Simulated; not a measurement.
# 1T-MnO2 bilayer (AA) in a perpendicular field, part 2 of 3

Aim: how the 1T-MnO2 bilayer (AA) screens a field along its normal, and what the field does to its bands. A positive field points along +c.

Plane-wave DFT, PBE-D4, built-in PAW (set soft_1); PAW set soft_1 (the session's first sound run).

So far. Step 2 (Relaxing the slab): The lattice constant a goes from 2.784 to 2.866 Å.

## Step 3: Single point, field 0

A sawtooth potential applies the field, turning back in the middle of the vacuum. With the dipole correction the typed value is the field outside the slab. The induced dipole is small, so the SCF threshold is tight.

The cell differs from the one that the last finished run ended in (c 45.381 → 24.469 Å).

Input file input.yaml:

```yaml
crystal:
  lattice:
    - [2.8662542733, 0.0, 0.0]
    - [-1.4331271366, 2.4822490144, 0.0]
    - [0.0, 0.0, 24.4687554719]
  atoms:
    - { symbol: O, position: [0.6666666667, 0.3333333333, 0.3678160097], spin: 0.05 }
    - { symbol: Mn, position: [0.0, 0.0, 0.4069579916], spin: 2.5 }
    - { symbol: O, position: [0.3333333333, 0.6666666667, 0.4459830744], spin: 0.05 }
    - { symbol: O, position: [0.6666666667, 0.3333333333, 0.5540169256], spin: 0.05 }
    - { symbol: Mn, position: [0.0, 0.0, 0.5930420084], spin: 2.5 }
    - { symbol: O, position: [0.3333333333, 0.6666666667, 0.6321839903], spin: 0.05 }
magnetization:
  spin_polarized: true
kpoints:
  mp_grid: { grid: [18, 18, 1] }
  band_path:
    path: [[0, 0, 0], [0.5, 0, 0], [0.33333333, 0.33333333, 0], [0, 0, 0]]
    npoints: 16
hamiltonian:
  xc: pbe
  dispersion: d4
  pseudopotentials: { kind: paw, paw: { folder: soft_1 } }
scf:
  occupations: { method: fermi_dirac, width: 0.05 }
  convergence: { dr2_threshold: 1.0e-10 }
efield:
  axis: 3
  dipole_correction: true
  ramp_position: 0.97
  ramp_width: 0.06
  amplitude: 0
output:
  dos: { projected: true, e_range: [-6, 5] }
  bader: true
  write_potential: true
  write_density: true
  volumetric_format: npy
  elf: true
```

On the command line:

```sh
dft run input.yaml --threads 4 --pin off --max-ram 6144MiB --backend cpu --events-out ev --progress --plain --runs-dir out
```

Numbers of over 12 decimals in the logs are rounded to 6 here.

The log of the run:

```text
[...]
Crystal: 6 atoms, lattice volume = 174.089 Å³
Basis set: ecut = 420 eV, 3417 PW (Γ)
Bands: 36, of which v1, the nominal top of the filled ones, is band 27 counted from 1 (26 counted from 0)
Symmetry: 6 space group operations
k-points: 37 of 324 (time reversal used)
[...]
Starting moments: Σ|m| = 5.2 μB on 6 of 6 sites
[...]
SCF iter   1: F=—  HF=-10057.768929 eV  |F-HF|=—  |Δ(HF+E_count)|=         —  Δρ=5.36e-2 (↑4.00e-2 ↓5.36e-2)  dr2=9.73e0  dr2_m=1.13e0  M=5.999 μB ∫|m|=6.025 μB  β_m=1.00  ethr=3.10e-3  p=0.000 e·Å  D=1.89e-14 V/Å  ΔV_dip=-0.00 eV  dr2_dipole=1.99e-8  V_vac-E_F(+/−)=5.74/5.74 eV  ⟨swp⟩=8.3  Hψ=12120  notcnv=0
[...]
efield: sawtooth ramp at fractional position 0.9700 (set: `efield.ramp_position`, or a place that a band, a saddle search or an elastic batch's reference lends), width 0.0600; the density the first Hamiltonian is built on has a dipole p = 0.000 e·Å; the dipole correction subtracts the counter field D = 1.89e-14 V/Å, which shifts the + side's vacuum level by -0.00 eV against the − side's; the planar-averaged density in the ramp window peaks in size at 5.6e-7 e/Å³
[...]
SCF iter   2: F=—  HF=-10064.159166 eV  |F-HF|=—  |Δ(HF+E_count)|=    6.39e0  Δρ=1.48e-2 (↑1.48e-2 ↓1.19e-2)  dr2=6.19e-1  dr2_m=6.51e-2  M=6.000 μB ∫|m|=6.077 μB  β_m=1.00  ethr=3.10e-3  p=0.000 e·Å  D=6.11e-5 V/Å  ΔV_dip=-0.00 eV  dr2_dipole=5.13e-8  V_vac-E_F(+/−)=6.78/6.78 eV  ⟨swp⟩=3.3  Hψ=6919  notcnv=0  defer=131  κ⁻¹=1.0e0(r=1)
density mixer auto → broyden: gapped, with few screened modes (density of states about μ 0.42 of a free-electron gas's, 16 screened modes)
SCF iter   3: F=—  HF=-10066.424324 eV  |F-HF|=—  |Δ(HF+E_count)|=    2.27e0  Δρ=7.80e-3 (↑7.80e-3 ↓7.76e-3)  dr2=2.14e-1  dr2_m=6.55e-4  M=6.000 μB ∫|m|=6.080 μB  β_m=1.00  ethr=1.15e-3  p=-0.000 e·Å  D=-4.64e-5 V/Å  ΔV_dip=0.00 eV  dr2_dipole=1.82e-8  V_vac-E_F(+/−)=6.65/6.65 eV  ⟨swp⟩=2.5  Hψ=4742  notcnv=0  defer=137  κ⁻¹=2.5e-2(r=2)
[...]
SCF iter  26: F=-10068.287830 eV  HF=-10068.287830 eV  |F-HF|=4.55e-11  |Δ(HF+E_count)|=  7.28e-12  Δρ=8.69e-8 (↑7.67e-8 ↓8.69e-8)  dr2=4.63e-11  dr2_m=1.36e-13  M=6.000 μB ∫|m|=6.081 μB  ethr=1.00e-12  p=-0.000 e·Å  D=-6.11e-9 V/Å  ΔV_dip=0.00 eV  dr2_dipole=2.11e-16  V_vac-E_F(+/−)=7.07/7.07 eV  ⟨swp⟩=10.4  Hψ=8625  notcnv=0
SCF 1 converged in 26 iterations: F = -10068.287830 eV  dr2 = 4.63e-11
[...]
this state was not tested for a lower state beside it, because the mixer in use, unlike msr1, does not test its closes by its own steps (another_mixer; see scf.mixing.algorithm and scf.lower_state_search)
NSCF: frozen V_eff on 49 k-points
efield: sawtooth ramp at fractional position 0.9700 (kept from the solve that this one continues, or follows in the run), width 0.0600; the density the first Hamiltonian is built on has a dipole p = -0.000 e·Å; the dipole correction subtracts the counter field D = -6.11e-9 V/Å, which shifts the + side's vacuum level by +0.00 eV against the − side's; the planar-averaged density in the ramp window peaks in size at 1.8e-7 e/Å³
SCF converged after 26 iterations
Magnetization: 6.0000 μB (30.0000 up, 24.0000 down)
Absolute magnetization: 6.0830 μB (∫|ρ↑−ρ↓|, with the PAW one-centre terms)
[...]
Per-site moments (μB) at R_I (Å): [(0.046764, 0.788702), (2.504205, 0.788112), (0.046909, 0.788112), (0.046909, 0.788112), (2.504205, 0.788112), (0.046764, 0.788702)]
Free energy (F): -10068.287830 eV
[...]
Internal energy: -10068.287825 eV  (E = F + TS)
E sigma→0 (E₀):  -10068.287828 eV
Entropy (-TS):   -0.000005 eV (-0.001 meV/atom)
Fermi energy:    -1.325430 eV
Dipole field:    D = 0.000000 V/Å  (p = 0.000000 e·Å, saw-weighted, corrected)
Work function:   Φ+ = 7.0703 eV   Φ− = 7.0703 eV
Levels:          The Fermi level and band energies are counted from a zero that moves with the ramp; work functions are not
[...]
--- Band table (eV; the first three rows and the last of 74) ---
  k-point 0 ↑: bands = [... 23 lower, -3.2280, -3.1847, -3.1847, -3.1588, -3.1588, -2.0657, -1.8890, 1.1109, ... 5 higher]
  k-point 1 ↑: bands = [... 23 lower, -3.2209, -3.1982, -3.1389, -3.0828, -3.0601, -2.0470, -1.8612, 1.0082, ... 5 higher]
  k-point 2 ↑: bands = [... 23 lower, -3.2766, -3.2309, -2.9723, -2.8912, -2.8711, -2.0267, -1.8255, 0.7366, ... 5 higher]
  k-point 36 ↓: bands = [... 23 lower, -4.4048, -0.5417, -0.5034, 0.2694, 0.2694, 0.2817, 0.2817, 1.7248, ... 5 higher]
--- Bader charges: 6 sites ---
  site symbol  charge [e]  shift [e]    m [muB]
     0      O     -0.9255     0.0051     0.0899
     1     Mn      1.8508     0.0103     2.8200
     2      O     -0.9253     0.0052     0.0901
     3      O     -0.9253     0.0052     0.0901
     4     Mn      1.8508     0.0103     2.8200
     5      O     -0.9255     0.0051     0.0899
  estimated error of the sums over rays = 4.2e-4 e
```

It took 59 s on 4 threads of Arm Neoverse V1, shared host; peak memory 0.76 GiB.

The column dr2 measures how far the density is from self-consistency, as an energy; F and HF (Harris–Foulkes) agree once it is small.

This step gave:

```yaml
site_moments: 0.04676, 2.504, 0.04691, 0.04691, 2.504, 0.04676 μB
dipole_along_the_normal: 1.43e-8 e·Å
gap_along_the_path: 0.9409 eV
ionisation_energy_upper_face: 7.569 eV
electron_affinity_upper_face: 6.628 eV
gap_the_smaller_of_path_and_mesh: 0.9409 eV
```

Running mean over a fixed 2.6 Å (it still follows the layers) of the planar mean; the ramp of the sawtooth is left out. Table of electron's electrostatic potential energy less the Fermi level by z:

| z (Å) | electron's electrostatic potential energy less the Fermi level (eV) |
| --- | --- |
| 3.0 | 7.07 |
| 3.5 | 7.07 |
| 4.0 | 7.07 |
| 4.5 | 7.07 |
| 5.0 | 7.07 |
| 5.5 | 7.07 |
| 6.0 | 7.06 |
| 6.5 | 7.04 |
| 7.0 | 6.85 |
| 7.5 | 5.56 |
| 8.0 | 2.66 |
| 8.5 | -1.68 |
| 9.0 | -6.61 |
| 9.5 | -10.4 |
| 10.0 | -11.8 |
| 10.5 | -9.86 |
| 11.0 | -5.88 |
| 11.5 | -1.07 |
| 12.0 | 1.94 |
| 12.5 | 1.87 |
| 13.0 | -1.35 |
| 13.5 | -6.16 |
| 14.0 | -10.1 |
| 14.5 | -11.8 |
| 15.0 | -10.2 |
| 15.5 | -6.33 |
| 16.0 | -1.37 |
| 16.5 | 2.87 |
| 17.0 | 5.70 |
| 17.5 | 6.87 |
| 18.0 | 7.04 |
| 18.5 | 7.06 |
| 19.0 | 7.07 |
| 19.5 | 7.07 |
| 20.0 | 7.07 |
| 20.5 | 7.07 |
| 21.0 | 7.07 |

The density of states has structure finer than the step of the table below, so its rows give means over 0.2 eV, whole bins alone (the curve runs from -6 to 2.44 eV). Peaks (eV: height): total -5.81: 9.34, -4.51: 9.23, -3.79: 8.09, -2.00: 12.3, 0.86: 9.54, 1.31: 13.4, 1.58: 15.4; up -4.51: 5.16, -4.37: 5.28, -2.00: 10.4, -1.70: 5.13, 1.58: 7.74, 1.72: 8.30, 2.19: 5.53; down -5.59: 5.07, -5.12: 5.29, -3.79: 5.29, -3.71: 5.73, 0.86: 9.54, 1.31: 12.2, 1.55: 9.10.

Density of states against energy, zero at the Fermi level of the run, which the smearing sets inside the gap; means over each step; values in states/eV a cell:

| energy (eV) | total | up | down |
| --- | --- | --- | --- |
| -5.8 | 7.40 | 3.97 | 3.43 |
| -5.6 | 5.95 | 2.77 | 3.19 |
| -5.4 | 5.24 | 1.81 | 3.43 |
| -5.2 | 6.10 | 1.95 | 4.15 |
| -5.0 | 5.72 | 2.52 | 3.20 |
| -4.8 | 4.62 | 2.07 | 2.55 |
| -4.6 | 6.63 | 2.74 | 3.89 |
| -4.4 | 5.55 | 3.89 | 1.66 |
| -4.2 | 4.08 | 3.44 | 0.637 |
| -4.0 | 4.09 | 2.93 | 1.16 |
| -3.8 | 5.54 | 2.50 | 3.04 |
| -3.6 | 5.67 | 1.51 | 4.16 |
| -3.4 | 4.84 | 1.06 | 3.77 |
| -3.2 | 4.57 | 0.929 | 3.64 |
| -3.0 | 2.57 | 1.26 | 1.31 |
| -2.8 | 2.70 | 1.47 | 1.23 |
| -2.6 | 3.19 | 1.59 | 1.60 |
| -2.4 | 4.40 | 2.46 | 1.94 |
| -2.2 | 5.78 | 3.91 | 1.87 |
| -2.0 | 8.32 | 6.53 | 1.78 |
| -1.8 | 6.03 | 4.36 | 1.67 |
| -1.6 | 5.63 | 3.90 | 1.73 |
| -1.4 | 4.88 | 3.78 | 1.10 |
| -1.2 | 3.96 | 3.96 | 0 |
| -1.0 | 3.65 | 3.65 | 0 |
| -0.8 | 2.27 | 2.27 | 0 |
| -0.6 | 1.26 | 1.26 | 0 |
| -0.4 | 0.104 | 0.104 | 0 |
| -0.2 | 0 | 0 | 0 |
| 0.0 | 0 | 0 | 0 |
| 0.2 | 0 | 0 | 0 |
| 0.4 | 0.112 | 0 | 0.112 |
| 0.6 | 0.851 | 0 | 0.851 |
| 0.8 | 5.34 | 0 | 5.34 |
| 1.0 | 4.73 | 0 | 4.73 |
| 1.2 | 4.70 | 0.332 | 4.36 |
| 1.4 | 6.80 | 2.03 | 4.77 |
| 1.6 | 11.8 | 5.46 | 6.39 |
| 1.8 | 5.68 | 4.04 | 1.64 |
| 2.0 | 4.49 | 2.85 | 1.64 |
| 2.2 | 4.18 | 4.15 | 0.0310 |

Projected DOS per atom over height of the atomic layer and energy from the Fermi level. Layers: O Mn O O Mn O from below.

Values in states/eV, 22 rows by 6 columns, each cell a mean:
```
0.39 0.74 0.39 0.39 0.74 0.39
0.53 1.61 0.54 0.54 1.61 0.53
0.64 3.40 0.63 0.63 3.40 0.64
0.14 2.01 0.13 0.13 2.01 0.14
0.09 1.52 0.09 0.09 1.52 0.09
0.00 0.06 0.00 0.00 0.06 0.00
0.00 0.00 0.00 0.00 0.00 0.00
0.04 0.10 0.07 0.07 0.10 0.04
0.27 0.52 0.26 0.26 0.52 0.27
0.53 1.00 0.50 0.50 1.00 0.53
0.94 0.92 0.91 0.91 0.92 0.94
0.98 1.64 0.98 0.98 1.64 0.98
0.79 0.82 0.76 0.76 0.82 0.79
0.57 0.27 0.56 0.56 0.27 0.57
0.70 0.42 0.72 0.72 0.42 0.70
0.97 0.66 0.95 0.95 0.66 0.97
0.84 0.77 0.79 0.79 0.77 0.84
0.74 0.81 0.75 0.75 0.81 0.74
1.01 0.91 0.98 0.98 0.91 1.01
1.05 0.74 1.06 1.06 0.74 1.05
0.96 0.86 0.91 0.91 0.86 0.96
0.98 1.13 1.09 1.09 1.13 0.98
```
Columns: height of the atomic layer (Å) from 9 to 15.5 (not evenly spaced); rows upwards: energy from the Fermi level (eV) from -5.96 to 2.41.

Projected DOS per atom, spin up over height of the atomic layer and energy from the Fermi level. Layers: O Mn O O Mn O from below.

Ten even steps from '0' (0.00 states/eV) to '9' (1.60 states/eV), each cell a mean:
```
242242
252252
262262
000000
000000
000000
000000
000000
131131
362263
353353
393393
242242
111111
111111
111111
232232
343343
232232
212212
122221
343343
```
Columns: height of the atomic layer (Å) from 9 to 15.5 (not evenly spaced); rows upwards: energy from the Fermi level (eV) from -5.96 to 2.41.

Projected DOS per atom, spin down over height of the atomic layer and energy from the Fermi level. Layers: O Mn O O Mn O from below.

Ten even steps from '0' (0.00 states/eV) to '9' (2.41 states/eV), each cell a mean:
```
000000
030030
090090
080080
060060
000000
000000
000000
000000
000000
101101
101101
101101
101101
202202
313313
101101
000000
212212
212212
212212
112211
```
Columns: height of the atomic layer (Å) from 9 to 15.5 (not evenly spaced); rows upwards: energy from the Fermi level (eV) from -5.96 to 2.41.

Deep bands are left out, so band numbers here count from the lowest band kept and differ from the log's. The electronic bands at the labelled points (eV, zero at the Fermi level of the run, which the smearing sets inside the gap; # counts the bands kept):

| point | up #15 | up #16 | up #17 | up #18 | down #13 | down #14 | down #15 | down #16 |
| --- | --- | --- | --- | --- | --- | --- | --- | --- |
| Γ | -1.83 | -1.83 | -0.74 | -0.56 | 0.44 | 0.44 | 0.45 | 0.45 |
| halfway | -1.38 | -1.36 | -0.93 | -0.75 | 0.84 | 0.87 | 1.26 | 1.27 |
| M | -2.22 | -2.19 | -1.50 | -1.44 | 0.71 | 0.72 | 1.20 | 1.20 |
| halfway | -1.76 | -1.72 | -1.20 | -1.10 | 0.85 | 0.85 | 1.32 | 1.33 |
| K | -1.26 | -1.26 | -1.20 | -1.20 | 0.78 | 0.82 | 1.59 | 1.59 |
| halfway | -1.15 | -1.03 | -1.01 | -0.85 | 1.09 | 1.11 | 1.32 | 1.37 |
| Γ | -1.83 | -1.83 | -0.74 | -0.56 | 0.44 | 0.44 | 0.45 | 0.45 |

Spin density in the ca plane at fractional y = 0.000, with atoms of Mn within 0.2 Å of it.

Ten even steps from '0' (0.0 e/Å³) to '9' (5.3 e/Å³), each cell a mean:
```
00000000000000000000001551000000000363000000
00000000000000000000000110000000000010000000
00000000000000000000000000000000000000000000
00000000000000000000000000000000000000000000
00000000000000000000000000000000000000000000
00000000000000000000000000000000000000000000
00000000000000000000001320000000000131000000
00000000000000000000002882000000001595100000
```
Columns run along c (16.0 Å, from fractional 0.06 to 0.71 of the cell), rows up along a (2.9 Å). Atoms in or near the plane, at fractional coordinates: Mn at (0.41, 0.00), Mn at (0.59, 0.00).

ELF of down spins in the ca plane at fractional y = 0.000, with atoms of Mn within 0.2 Å of it. It is the smooth field of the valence electrons, not physical close to the nuclei.

Ten even steps from '0' (0.00) to '9' (0.80), each cell a mean:
```
00000000000000000000006995000000002798200000
00000000000000000002322442231000232343132100
00000000000000000025773114774002675212576310
00000000000000000136886226885103788424887520
00000000000000000136885125885102787313787420
00000000000000000013542222452001453222354200
00000000000000000000114773110000111686111000
00000000000000000000007996000000003899300000
```
Columns run along c (16.0 Å, from fractional 0.06 to 0.71 of the cell), rows up along a (2.9 Å). Atoms in or near the plane, at fractional coordinates: Mn at (0.41, 0.00), Mn at (0.59, 0.00).

ELF in the ca plane at fractional y = 0.000, with atoms of Mn within 0.2 Å of it. It is the smooth field of the valence electrons, not physical close to the nuclei.

Ten even steps from '0' (0.00) to '9' (0.77), each cell a mean:
```
00000000000000000000125885210000013797310000
00000000000000000001222442221000222343222100
00000000000000000024663113664002565212566310
00000000000000000146885226885103787413787520
00000000000000000136774125775102686312687420
00000000000000000013432222442001343222344200
00000000000000000000114764110000112575211000
00000000000000000000027996200000014898510000
```
Columns run along c (16.0 Å, from fractional 0.06 to 0.71 of the cell), rows up along a (2.9 Å). Atoms in or near the plane, at fractional coordinates: Mn at (0.41, 0.00), Mn at (0.59, 0.00).

The gap is 0.94 eV, with the valence edge 7.57 eV and the conduction edge 6.63 eV under the upper vacuum level.

## Step 4: Single point, field 0.03 V/Å

input.yaml, as its differences from that of step 3:

```diff
@@ -31,6 +31,4 @@
   ramp_width: 0.06
-  amplitude: 0
+  amplitude: 0.03
 output:
-  dos: { projected: true, e_range: [-6, 5] }
-  bader: true
   write_potential: true
@@ -38,2 +36 @@
   volumetric_format: npy
-  elf: true
```

The log of the run:

```text
[...]
Crystal: 6 atoms, lattice volume = 174.089 Å³
Basis set: ecut = 420 eV, 3417 PW (Γ)
Bands: 36, of which v1, the nominal top of the filled ones, is band 27 counted from 1 (26 counted from 0)
Symmetry: 6 space group operations
k-points: 37 of 324 (time reversal used)
[...]
Starting moments: Σ|m| = 5.2 μB on 6 of 6 sites
[...]
k-point 1 ↑: bands = [... 23 lower, -3.2307, -3.1906, -3.1360, -3.0956, -3.0473, -2.0492, -1.8589, 0.9954, ... 5 higher]
  k-point 2 ↑: bands = [... 23 lower, -3.2824, -3.2253, -2.9714, -2.9047, -2.8576, -2.0287, -1.8235, 0.7189, ... 5 higher]
  k-point 36 ↓: bands = [... 23 lower, -4.4021, -0.5511, -0.4940, 0.2529, 0.2541, 0.2971, 0.2980, 1.7175, ... 5 higher]
[key lines of the parts left out:]
SCF converged after 26 iterations
Magnetization: 6.0000 μB (30.0000 up, 24.0000 down)
Free energy (F): -10068.287940 eV
Fermi energy:    -1.326611 eV
Dipole field:    D = 0.007572 V/Å  (p = 0.007285 e·Å, saw-weighted, corrected)
```

The job ended after 49 s (4 threads; peak memory 0.76 GiB; 3 min of CPU time).

The dipole is 0.00729 e·Å, and the gap 0.920 eV.

## Step 5: Atoms held, field -0.03 V/Å

input.yaml, as its differences from that of step 4:

```diff
@@ -31,3 +31,3 @@
   ramp_width: 0.06
-  amplitude: 0.03
+  amplitude: -0.03
 output:
```

The log of the run:

```text
[...]
Crystal: 6 atoms, lattice volume = 174.089 Å³
Basis set: ecut = 420 eV, 3417 PW (Γ)
Bands: 36, of which v1, the nominal top of the filled ones, is band 27 counted from 1 (26 counted from 0)
Symmetry: 6 space group operations
k-points: 37 of 324 (time reversal used)
[...]
Starting moments: Σ|m| = 5.2 μB on 6 of 6 sites
[...]
k-point 1 ↑: bands = [... 23 lower, -3.2307, -3.1906, -3.1360, -3.0956, -3.0473, -2.0492, -1.8589, 0.9954, ... 5 higher]
  k-point 2 ↑: bands = [... 23 lower, -3.2824, -3.2253, -2.9714, -2.9047, -2.8576, -2.0287, -1.8235, 0.7189, ... 5 higher]
  k-point 36 ↓: bands = [... 23 lower, -4.4021, -0.5511, -0.4940, 0.2529, 0.2541, 0.2971, 0.2980, 1.7175, ... 5 higher]
[key lines of the parts left out:]
SCF converged after 26 iterations
Magnetization: 6.0000 μB (30.0000 up, 24.0000 down)
Free energy (F): -10068.287940 eV
Fermi energy:    -1.326611 eV
Dipole field:    D = -0.007572 V/Å  (p = -0.007285 e·Å, saw-weighted, corrected)
```

It took 53 s on 4 threads; peak memory 0.76 GiB; 3.2 min of CPU time.

The dipole is -0.00729 e·Å, and the gap 0.920 eV.

## Step 6: Atoms held, field 0.15 V/Å

input.yaml, as its differences from that of step 5:

```diff
@@ -29,5 +29,5 @@
   dipole_correction: true
-  ramp_position: 0.97
-  ramp_width: 0.06
-  amplitude: -0.03
+  ramp_position: 0.933
+  ramp_width: 0.134
+  amplitude: 0.15
 output:
```

The log of the run:

```text
[...]
Crystal: 6 atoms, lattice volume = 174.089 Å³
Basis set: ecut = 420 eV, 3417 PW (Γ)
Bands: 36, of which v1, the nominal top of the filled ones, is band 27 counted from 1 (26 counted from 0)
Symmetry: 6 space group operations
k-points: 37 of 324 (time reversal used)
[...]
Starting moments: Σ|m| = 5.2 μB on 6 of 6 sites
[...]
k-point 1 ↑: bands = [... 23 lower, -3.3077, -3.1788, -3.1560, -3.0799, -2.9650, -2.0921, -1.8156, 0.9124, ... 5 higher]
  k-point 2 ↑: bands = [... 23 lower, -3.3445, -3.1660, -2.9882, -2.9501, -2.7750, -2.0687, -1.7827, 0.6339, ... 5 higher]
  k-point 36 ↓: bands = [... 23 lower, -4.3527, -0.6303, -0.4156, 0.1667, 0.1720, 0.3783, 0.3834, 1.6496, ... 5 higher]
[key lines of the parts left out:]
SCF converged after 25 iterations
Magnetization: 6.0000 μB (30.0000 up, 24.0000 down)
Free energy (F): -10068.290563 eV
Fermi energy:    -1.340345 eV
Dipole field:    D = 0.037881 V/Å  (p = 0.036445 e·Å, saw-weighted, corrected)
```

Wall time 47 s (4 threads); peak memory 0.76 GiB; 3 min of CPU time.

The dipole is 0.0364 e·Å, and the gap 0.794 eV.

## Step 7: Single point, field 0.25 V/Å

input.yaml, as its differences from that of step 6:

```diff
@@ -31,3 +31,3 @@
   ramp_width: 0.134
-  amplitude: 0.15
+  amplitude: 0.25
 output:
```

The log of the run:

```text
[...]
Crystal: 6 atoms, lattice volume = 174.089 Å³
Basis set: ecut = 420 eV, 3417 PW (Γ)
Bands: 36, of which v1, the nominal top of the filled ones, is band 27 counted from 1 (26 counted from 0)
Symmetry: 6 space group operations
k-points: 37 of 324 (time reversal used)
[...]
Starting moments: Σ|m| = 5.2 μB on 6 of 6 sites
[...]
k-point 1 ↑: bands = [... 23 lower, -3.3767, -3.2494, -3.1287, -3.0151, -2.8960, -2.1469, -1.7600, 0.8420, ... 5 higher]
  k-point 2 ↑: bands = [... 23 lower, -3.4040, -3.1111, -3.0588, -2.9156, -2.7060, -2.1209, -1.7289, 0.5633, ... 5 higher]
  k-point 36 ↓: bands = [... 23 lower, -4.2929, -0.6999, -0.3474, 0.0948, 0.1034, 0.4452, 0.4538, 1.5819, ... 5 higher]
[key lines of the parts left out:]
SCF converged after 27 iterations
Magnetization: 5.9999 μB (30.0000 up, 24.0000 down)
Free energy (F): -10068.295425 eV
Fermi energy:    -1.348257 eV
Dipole field:    D = 0.063204 V/Å  (p = 0.060807 e·Å, saw-weighted, corrected)
```

Run time: 49 s. Hardware: 4 threads; peak memory 0.76 GiB; 3.2 min of CPU time.

The dipole is 0.0608 e·Å, and the gap 0.671 eV.

(Continued in part 3 of 3.)

[Logs are printed without paths, hosts, clocks, repeated set-up lines and the standing remarks that a program may print on its own settings, such as how far it seeks lower states.]

[Hosts, paths, dates, database ids (printed as entryN), source tags and the programs' standing remarks are cut or masked in the printed files.]

[Maps of the electrostatic potential energy from the program leave out the sawtooth potential of an applied field or a dipole correction, so their vacuum need not be flat; planar profiles and work functions include it.]

[The density of states shown here was stored with 400 of the rows of the run's finer table, so its peaks can read low, often by over a quarter, or be missed, and its means over a window can be off by a tenth or more.]
